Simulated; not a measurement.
# HgO (model cell, started as CsCl type): from the cell to its phonons, part 2 of 2

Aim: the vibrations of HgO (model cell, started as CsCl type), their spectra, and whether the structure is stable.

DFT PBEsol, scalar-relativistic, plane waves, PAW; PAW set soft_1.

So far. Step 4 (Tight relaxation): The forces vanish by symmetry and the pressure is -0.001 GPa, within the tolerances set. The cell now holds 13.01 Å³/atom. Step 5 (Zone-centre response): Before it was imposed, the acoustic sum rule was missed by 5.9e-5 eV/Å². Small misses are needed for a sound result but don't prove that mesh and cutoff are converged. The lowest optical mode is real, 86.0 cm⁻¹. The relaxed cell has a = 2.963 Å (conventional setting).

The structure was built from a prototype and need not be the compound's stable phase.

## (6) Phonons on a q mesh

Stability and thermal properties need the whole zone. Linear response on a 4×4×4 q mesh gives force constants as far as a supercell of that size would.

input.yaml

```yaml
crystal:
  lattice:
    - [2.9630281283, 0.0, 0.0]
    - [0.0, 2.9630281283, 0.0]
    - [0.0, 0.0, 2.9630281283]
  atoms:
    - { symbol: Hg, position: [0.0, 0.0, 0.0] }
    - { symbol: O, position: [0.5, 0.5, 0.5] }
kpoints:
  mp_grid: { grid: [16, 16, 16] }
hamiltonian:
  xc: pbesol
  pseudopotentials: { kind: paw, paw: { folder: soft_1 }, xc_functional: pbe }
scf:
  occupations: { method: methfessel_paxton, width: 0.2 }
output:
  eigenvalues: true
phonons:
  method: dfpt
  qmesh: [4, 4, 4]
  temperatures: { t_max: 1000, t_step: 50 }
  qpath:
    path:
      - [[0.0, 0.0, 0.0], [0.0, 0.5, 0.0], [0.5, 0.5, 0.0], [0.0, 0.0, 0.0], [0.5, 0.5, 0.5], [0.0, 0.5, 0.0]]
      - [[0.5, 0.5, 0.5], [0.5, 0.5, 0.0]]
    npoints: 10
```

Command:

```bash
$ dft run input.yaml --threads 4 --pin off --max-ram 10240MiB --backend cpu --events-out ev --progress --plain --runs-dir out
```

Numbers of over 12 decimals in the logs are rounded to 6 here.

What it wrote:

```text
[...]
Crystal: 2 atoms, lattice volume = 26.014 Å³
Basis set: ecut = 420 eV, 485 PW (Γ), exchange–correlation on 40×40×40 points (8 copies of the dense FFT grid, shifted against one another)
Bands: 17, of which v1, the nominal top of the filled ones, is band 13 counted from 1 (12 counted from 0)
Symmetry: 48 space group operations
k-points: 165 of 4096
[...]
SCF iter   1: F=—  HF=-14228.360248 eV  |F-HF|=—  |Δ(HF+E_count)|=         —  Δρ=8.06e-2  dr2=1.13e0  ethr=3.10e-3  ⟨swp⟩=4.2  Hψ=11693  notcnv=0
[...]
SCF iter   8: F=-14228.110594 eV  HF=-14228.110594 eV  |F-HF|=3.64e-12  |Δ(HF+E_count)|=  3.78e-10  S|Δr|=    0.00e0  Δρ=1.03e-7  dr2=9.39e-13  ethr=1.00e-12  ⟨swp⟩=4.0  Hψ=13491  notcnv=0
SCF 1 converged in 8 iterations: F = -14228.110594 eV  dr2 = 9.39e-13
[...]
SCF iter   1: F=—  HF=-14228.110592 eV  |F-HF|=—  |Δ(HF+E_count)|=         —  Δρ=1.51e-7  dr2=1.79e-12  ethr=1.51e-8  ⟨swp⟩=3.0  Hψ=19564  notcnv=0
eigensolver tolerance schedule: the retry pair's looser diagonalisation over-reported the residual by 2202961.81 of it (diagonalisation noise at an unbounded share of the residual, at the tolerance the schedule requests for it); recorded, not acted on — ethr = c·dr2/N_el stays at c = 1.0e-1
[...]
SCF iter   2: F=—  HF=-14228.110594 eV  |F-HF|=—  |Δ(HF+E_count)|=   1.87e-6  S|Δr|=    0.00e0  Δρ=7.54e-8  dr2=5.56e-13  ethr=1.00e-12  ⟨swp⟩=5.8  Hψ=11167  notcnv=0
SCF iter   3: F=-14228.110594 eV  HF=-14228.110594 eV  |F-HF|=3.64e-12  |Δ(HF+E_count)|=  3.64e-12  S|Δr|=    0.00e0  Δρ=3.36e-8  dr2=8.26e-14  ethr=1.00e-12  ⟨swp⟩=1.0  Hψ=6271  notcnv=0
SCF 2 converged in 3 iterations: F = -14228.110594 eV  dr2 = 8.26e-14
phonons: the bands overlap, so this run is a metal and interpolates without the dipole-dipole term. If the crystal is really an insulator or semiconductor, its LO-TO splitting is missing
NSCF: frozen V_eff on 165 k-points
[...]
DFPT response loops at q = (0, 0, 0) (fractional): preconditioner auto → Kerker (q_TF=auto, 2.728 Å⁻¹) (partly filled bands, converged f_vac=0.000); β = 1.00, the filter's whole step (`scf.mixing.beta` (0.50) is not read by the response loops under this deck's `scf.mixing.preconditioner`; to damp them name `kerker` or `kerker_dos`, under which they read `scf.mixing.beta`, and type it under 1.00, their step now; both keys bind the ground state too); Broyden in place of MSR1
[...]
SCF converged after 8 iterations
[...]
Free energy (F): -14228.110594 eV
[...]
Internal energy: -14228.116051 eV  (E = F + TS)
E sigma→0 (E₀):  -14228.111958 eV
Entropy (-TS):   0.005457 eV (2.728 meV/atom)
Fermi energy:    14.743892 eV
[...]
--- Band table (eV; the first three rows and the last of 165) ---
  k-point 0: bands = [... 9 lower, 9.9794, 11.3267, 13.3741, 13.3741, 13.3741, 29.9681, 29.9681, 30.0017]
  k-point 1: bands = [... 9 lower, 9.9824, 11.1195, 13.4434, 13.4434, 13.6086, 28.7719, 29.8908, 29.9769]
  k-point 2: bands = [... 9 lower, 9.9910, 10.7179, 13.6302, 13.6302, 14.1254, 27.4091, 29.6730, 29.8935]
  k-point 164: bands = [... 9 lower, 10.6571, 14.5482, 14.5482, 14.5482, 20.0592, 20.0592, 20.0592, 20.8203]
--- Phonons (Γ-DFPT): 2 representative perturbations + reference (Σ response iterations 7) ---
  ASR residual: 6.258e-5 → 0.000e0 eV/Å²; symmetrization residual: 5.218e-7 eV/Å²
  ASR residual per site (eV/Å²): 6.26e-5 4.16e-5
  Γ frequencies (cm⁻¹): 0.00 0.00 0.00 86.03 86.03 86.03
--- Phonons (arbitrary-q DFPT): 10 irreducible q on the 4×4×4 mesh ---
  q = [0.0000, 0.0000, 0.0000] (star 1, of the zone-centre solve; hermiticity 2.59e-6, symmetrization 3.54e-11): -0.00 -0.00 0.00 86.03 86.03 86.03
  q = [0.0000, 0.0000, 0.2500] (star 6, 4 solved perturbations in 4032 linear systems a pass and spin channel, the states on 1296 of 4096 k-point pairs; hermiticity 8.09e-8, symmetrization 1.86e-13): -145.69 -145.69 9.66 9.66 99.77 302.64
[...]
q = [0.0000, 0.2500, -0.5000] (star 12, 6 solved perturbations on 1296 of 4096 k-point pairs; hermiticity 9.99e-8, symmetrization 8.73e-10): -240.87 -42.90 70.56 117.59 187.87 341.36
[...]
sum rule: each row above includes the acoustic sum rule's correction from the zone centre's row sums; it moved no ω² by more than (0.84 cm⁻¹)²
  mesh force constants: q→R imaginary residual 2.10e-18; ASR residual 6.258e-5 → 0.000e0 eV/Å²; symmetrization residual 2.887e-15 eV/Å²
  interpolated dispersion: 62 rows × 6 modes
  density of states and harmonic sums: on the 24×24×24 q-mesh, interpolated from the force constants of a 4×4×4 supercell (no non-analytic term)
  largest difference from the sums on the solved wave vectors: F 4.04e-2 eV, S 4.69e-5 and C_V 1.62e-5 eV/K
  zero-point energy: 0.041556 eV/cell   skipped modes (ω ≤ 0): 673, of them read as no rigid motion or as one in doubt: 670 (1.470e0 modes/cell left out, lowest -241.53 cm⁻¹)   left out of the sums: 2.45e-1 of the cell's modes: C_V's classical limit lies that fraction below 3 k_B per atom; for a crystal, a wire or a layer, F and S can be off by more, and a phonons.interpolated_qmesh denser along its periods is the remedy for the sampling
```

Wall time 5.8 min (4 threads of Arm Neoverse V1, shared host); peak memory 2.4 GiB; 22 min of CPU time.

This step gave:

- sum-rule residual before enforcement: 6.26e-5 eV/Å²
- lowest frequency on the path: -241.5 cm⁻¹
- highest frequency on the path or at a solved wavevector: 370.7 cm⁻¹
- lowest mode on the q mesh (acoustic modes at Γ apart): -240.9 cm⁻¹

Frequencies (cm⁻¹) solved at each irreducible wavevector; negative means imaginary. Frequencies by wavevector, by row:

```
q in reciprocal lattice units  star  mode 1  mode 2  mode 3  mode 4  mode 5  mode 6
                        0 0 0     1       0       0       0      86      86      86
                     0 0 0.25     6  -145.7  -145.7     9.7     9.7    99.8   302.6
                     0 0 -0.5     3    -233    -233   -20.6   -20.6   140.2   370.7
                  0 0.25 0.25    12  -196.1   -29.6    70.6    94.6   230.2   279.7
                  0 0.25 -0.5    12  -240.9   -42.9    70.6   117.6   187.9   341.4
                  0 -0.5 -0.5     3  -240.1     -56      97      97   303.7   303.7
               0.25 0.25 0.25     8    66.3    66.3    86.5   155.2   155.2   263.4
               0.25 0.25 -0.5    12   -90.7      63    67.4   105.7   171.4     311
               0.25 -0.5 -0.5     6  -120.2    59.1    97.2    97.2   259.9   259.9
               -0.5 -0.5 -0.5     1      98      98      98   192.4   192.4   192.4
```

Interpolated from a 4×4×4 q mesh. Phonon branches along the path, in cm⁻¹:

```
    point  branch 1  branch 2  branch 3  branch 4  branch 5  branch 6
        Γ         0         0         0        86        86        86
  halfway      -146      -146        10        10       100       303
        X      -233      -233       -21       -21       140       371
  halfway      -241       -43        71       118       188       341
        M      -240       -56        97        97       304       304
  halfway      -196       -30        71        95       230       280
        Γ         0         0         0        86        86        86
  halfway        66        66        86       155       155       263
        R        98        98        98       192       192       192
  halfway       -91        63        67       106       171       311
        X      -233      -233       -21       -21       140       371
jump to R        98        98        98       192       192       192
  halfway      -120        59        97        97       260       260
        M      -240       -56        97        97       304       304
```

The phonon branches as a text plot (rows in cm⁻¹):

```
    358 |     ******                                  ****
    332 |    *      **                               *
    307 |   *         *******                       *          **
    281 |            **  **  *                     *          *
    256 |                  ** *        *****      *          *
    230 |           *        *              *    *         **
    205 |  *                  **     **      *******      *
    179 |                                  ***  *   *     *
    154 | *                    **   *  ****      *
    128 |     ******            *    **           *  ***** *
    103 |*  **     ***********   * **       **********    *******
     77 |* *        **    ****** **  *******      ***      **
     52 | *       **          ***   ****           ****      *
     26 |* *                    ** **                 **    *
      1 |*  **                 *  *
    -25 | *   *****          **  *                      **    *
    -50 |          **********   *                              **
    -76 |  *
   -101 |                                           * *
   -127 |         *            *                             *
   -152 |   *                 *                      *
   -178 |    *                                        **
   -203 |     *              *                         *      *
   -229 |      **************                           **     **
         Γ      X      M          Γ            R        X|R     M
```

Tetrahedra on a 24×24×24 mesh, mean over bins of 5 cm-1. Interpolated from a 4×4×4 q mesh. Phonon density of states against wavenumber; read off at these points:

wavenumber (cm⁻¹), phonon density of states (1/cm⁻¹/cell) and a bar:
```
   -240.0     0.0051 ##
   -227.5     0.0094 ####
   -220.0     0.0084 ####
   -200.0     0.0071 ###
   -180.0     0.0061 ##
   -160.0     0.0054 ##
   -140.0     0.0045 #
   -120.0     0.0039 #
   -100.0     0.0032 
    -80.0     0.0027 
    -60.0     0.0026 
    -40.0     0.0112 #####
    -20.0     0.0106 #####
      0.0     0.0076 ###
     20.0     0.0111 #####
     40.0     0.0167 #########
     60.0     0.0211 ###########
     80.0     0.0275 ###############
     97.5     0.0509 ##############################
    100.0     0.0497 #############################
    120.0     0.0116 ######
    140.0     0.0054 ##
    160.0     0.0041 #
    180.0     0.0050 #
    200.0     0.0084 ####
    220.0     0.0069 ###
    240.0     0.0070 ###
    260.0     0.0082 ###
    280.0     0.0108 #####
    300.0     0.0133 #######
    302.5     0.0141 #######
    320.0     0.0093 ####
    340.0     0.0069 ###
    360.0     0.0042 #
```

Phonopy on the run's constants, 19x19x19 mesh, Gaussian sigma 4.6 cm-1. Interpolated from a 4×4×4 q mesh. The partial phonon density of states by wavenumber; read off at these points; values in 1/cm⁻¹/cell:

```
wavenumber (cm⁻¹)       Hg        O
           -240.0        0  0.00574
           -231.0        0  0.00916
           -220.0        0  0.00877
           -200.0        0  0.00674
           -180.0        0  0.00654
           -160.0   1.0e-5  0.00515
           -140.0   1.5e-5  0.00426
           -120.0   2.5e-5  0.00356
           -100.0   4.6e-5  0.00376
            -80.0   1.2e-4  0.00354
            -60.0  0.00104  0.00224
            -40.0  0.00950  0.00137
            -33.0   0.0108   9.5e-4
            -20.0   0.0104   6.3e-4
              0.0  0.00298   1.7e-4
             20.0   0.0114   4.8e-4
             40.0   0.0146   7.7e-4
             60.0   0.0207  0.00138
             80.0   0.0249  0.00261
             96.3   0.0434  0.00327
            100.0   0.0432  0.00308
            120.0   0.0104  0.00336
            140.0  0.00191  0.00406
            160.0   1.3e-4  0.00422
            180.0   1.4e-4  0.00478
            200.0   1.5e-4  0.00817
            220.0   1.3e-4  0.00704
            240.0   9.1e-5  0.00630
            260.0   1.2e-4  0.00909
            280.0   1.1e-4   0.0107
            300.0   1.2e-4   0.0133
            320.0   5.7e-5  0.00912
            340.0   3.0e-5  0.00688
            360.0   1.0e-5  0.00416
            380.0        0   4.0e-5
```

Second derivatives of the energy by pair, one row for each kind of neighbour of each atom listed. Each entry sums the pair over the periodic images of the supercell that the q mesh stands for, and in a polar crystal it holds the long-range dipole part too. Force constants by pair, by row:

| atom | neighbour | distance (Å) | third of the trace (eV/Å²) | along the pair's line (eV/Å²) |
| --- | --- | --- | --- | --- |
| Hg1 | itself | 0 | 4.372 | – |
| Hg1 | O | 2.566 | -0.178 | -0.5103 |
| Hg1 | Hg | 2.963 | -0.4038 | -2.449 |
| Hg1 | Hg | 4.19 | -0.0274 | -0.2725 |
| Hg1 | O | 4.914 | 0.032 | 0.1764 |
| Hg1 | Hg | 5.132 | -0.1025 | -0.2786 |
| Hg1 | Hg | 5.926 | 0.0048 | -0.1305 |
| Hg1 | O | 6.458 | 0.0097 | 0.0359 |
| Hg1 | Hg | 6.626 | 2.00e-4 | -0.0345 |
| O2 | itself | 0 | 1.878 | – |
| O2 | Hg | 2.566 | -0.178 | -0.5103 |
| O2 | O | 2.963 | -0.1745 | -1.932 |
| O2 | O | 4.19 | -0.0182 | -0.2831 |
| O2 | Hg | 4.914 | 0.032 | 0.1764 |
| O2 | O | 5.132 | 0.0594 | 0.0996 |
| O2 | O | 5.926 | -0.1427 | -0.3296 |
| O2 | Hg | 6.458 | 0.0097 | 0.0359 |
| O2 | O | 6.626 | -0.0263 | -0.0629 |

Symmetry leaves 10 wavevectors to solve. The lowest mode among them, the acoustic zeros apart, lies at q = (0, 0.25, -0.5) and is imaginary, 240.9i cm⁻¹, so the energy falls along it.

## (7) Isotope substitution

An isotope changes the mass and not the force constants, so no new electronic calculation is needed; the shifts show which modes move this element.

The same force constants with the mass of O changed from 15.999 to 17.999 u (phonopy, no LO-TO term). Both lists are sorted by frequency; levels can cross, so a row need not hold one and the same mode. Modes under 3 cm⁻¹ are left out. Isotope shifts, by row:

```
          q  rank  natural mass (cm⁻¹)  changed mass (cm⁻¹)
      0 0 0     4                86.03                81.48
      0 0 0     5                86.03                81.48
      0 0 0     6                86.03                81.48
   0 0 0.25     1               -145.7               -137.4
   0 0 0.25     2               -145.7               -137.4
   0 0 0.25     3                 9.66                 9.66
   0 0 0.25     4                 9.66                 9.66
   0 0 0.25     5                99.77                99.66
   0 0 0.25     6                302.6                285.6
   0 0 -0.5     1                 -233               -219.7
   0 0 -0.5     2                 -233               -219.7
   0 0 -0.5     3               -20.62               -20.62
   0 0 -0.5     4               -20.62               -20.62
   0 0 -0.5     5                140.2                140.2
   0 0 -0.5     6                370.7                349.5
0 0.25 0.25     1               -196.1               -184.9
0 0.25 0.25     2               -29.65               -29.64
0 0.25 0.25     3                70.64                70.57
0 0.25 0.25     4                94.59                94.55
0 0.25 0.25     5                230.2                217.3
0 0.25 0.25     6                279.7                263.8
```

A mode of this element alone would shift by -5.72 %. The highest zone-centre frequency without the field goes from 86.0 to 81.5 cm⁻¹ (-5.3 %). The product of the frequency ratios over all optical modes at Γ is 0.850; the product rule, (m/m′)^(3k/2) (M′/M)^(3/2) with k = 1 such atoms and M the mass of the cell, gives 0.850.

## (8) Summary of results

```yaml
space_group_after_relaxation_within_0p01_a: Pm-3m
volume_per_atom: 13.0 Å³
electronic_character: no gap on this mesh
highest_optical_mode_at_the_zone_centre_no_lo_to_term: 86.0 cm⁻¹
lowest_optical_zone_centre_mode: 86.0 cm⁻¹
lowest_mode_on_the_q_mesh_acoustic_modes_at_gamma_apart: -241 cm⁻¹
highest_frequency_on_the_path_or_at_a_solved_wavevector: 371 cm⁻¹
imaginary_modes_on_the_4x4x4_q_mesh: yes
```

In words: Modes are clearly imaginary (beyond 10i cm⁻¹) at 7 of the 10 irreducible wavevectors, most at q = (0, 0.25, -0.5) (240.9i cm⁻¹), so this structure is not a minimum of the energy. The optical modes at Γ form one degenerate level at 86 cm⁻¹. The highest mode in this list at Γ, 86.0 cm⁻¹, is mostly motion of O (93 % of the kinetic energy). With no gap, or one that is small against the smearing, the frequencies hang on the k mesh and the smearing, most of all near Kohn anomalies. Spin-orbit coupling is left out, which can matter for the heavy elements here. The PAW files were made for PBE and serve the other functionals too. The starting cell was built on a prototype and not taken from a measurement, so the phase need not exist. These are harmonic frequencies at zero temperature: anharmonic shifts, linewidths and thermal expansion are left out.

[Logs are printed without paths, hosts, clocks, repeated set-up lines and the standing remarks that a program may print on its own settings, such as how far it seeks lower states.]

[Hosts, paths, dates, database ids (printed as entryN), source tags and the programs' standing remarks are cut or masked in the printed files.]
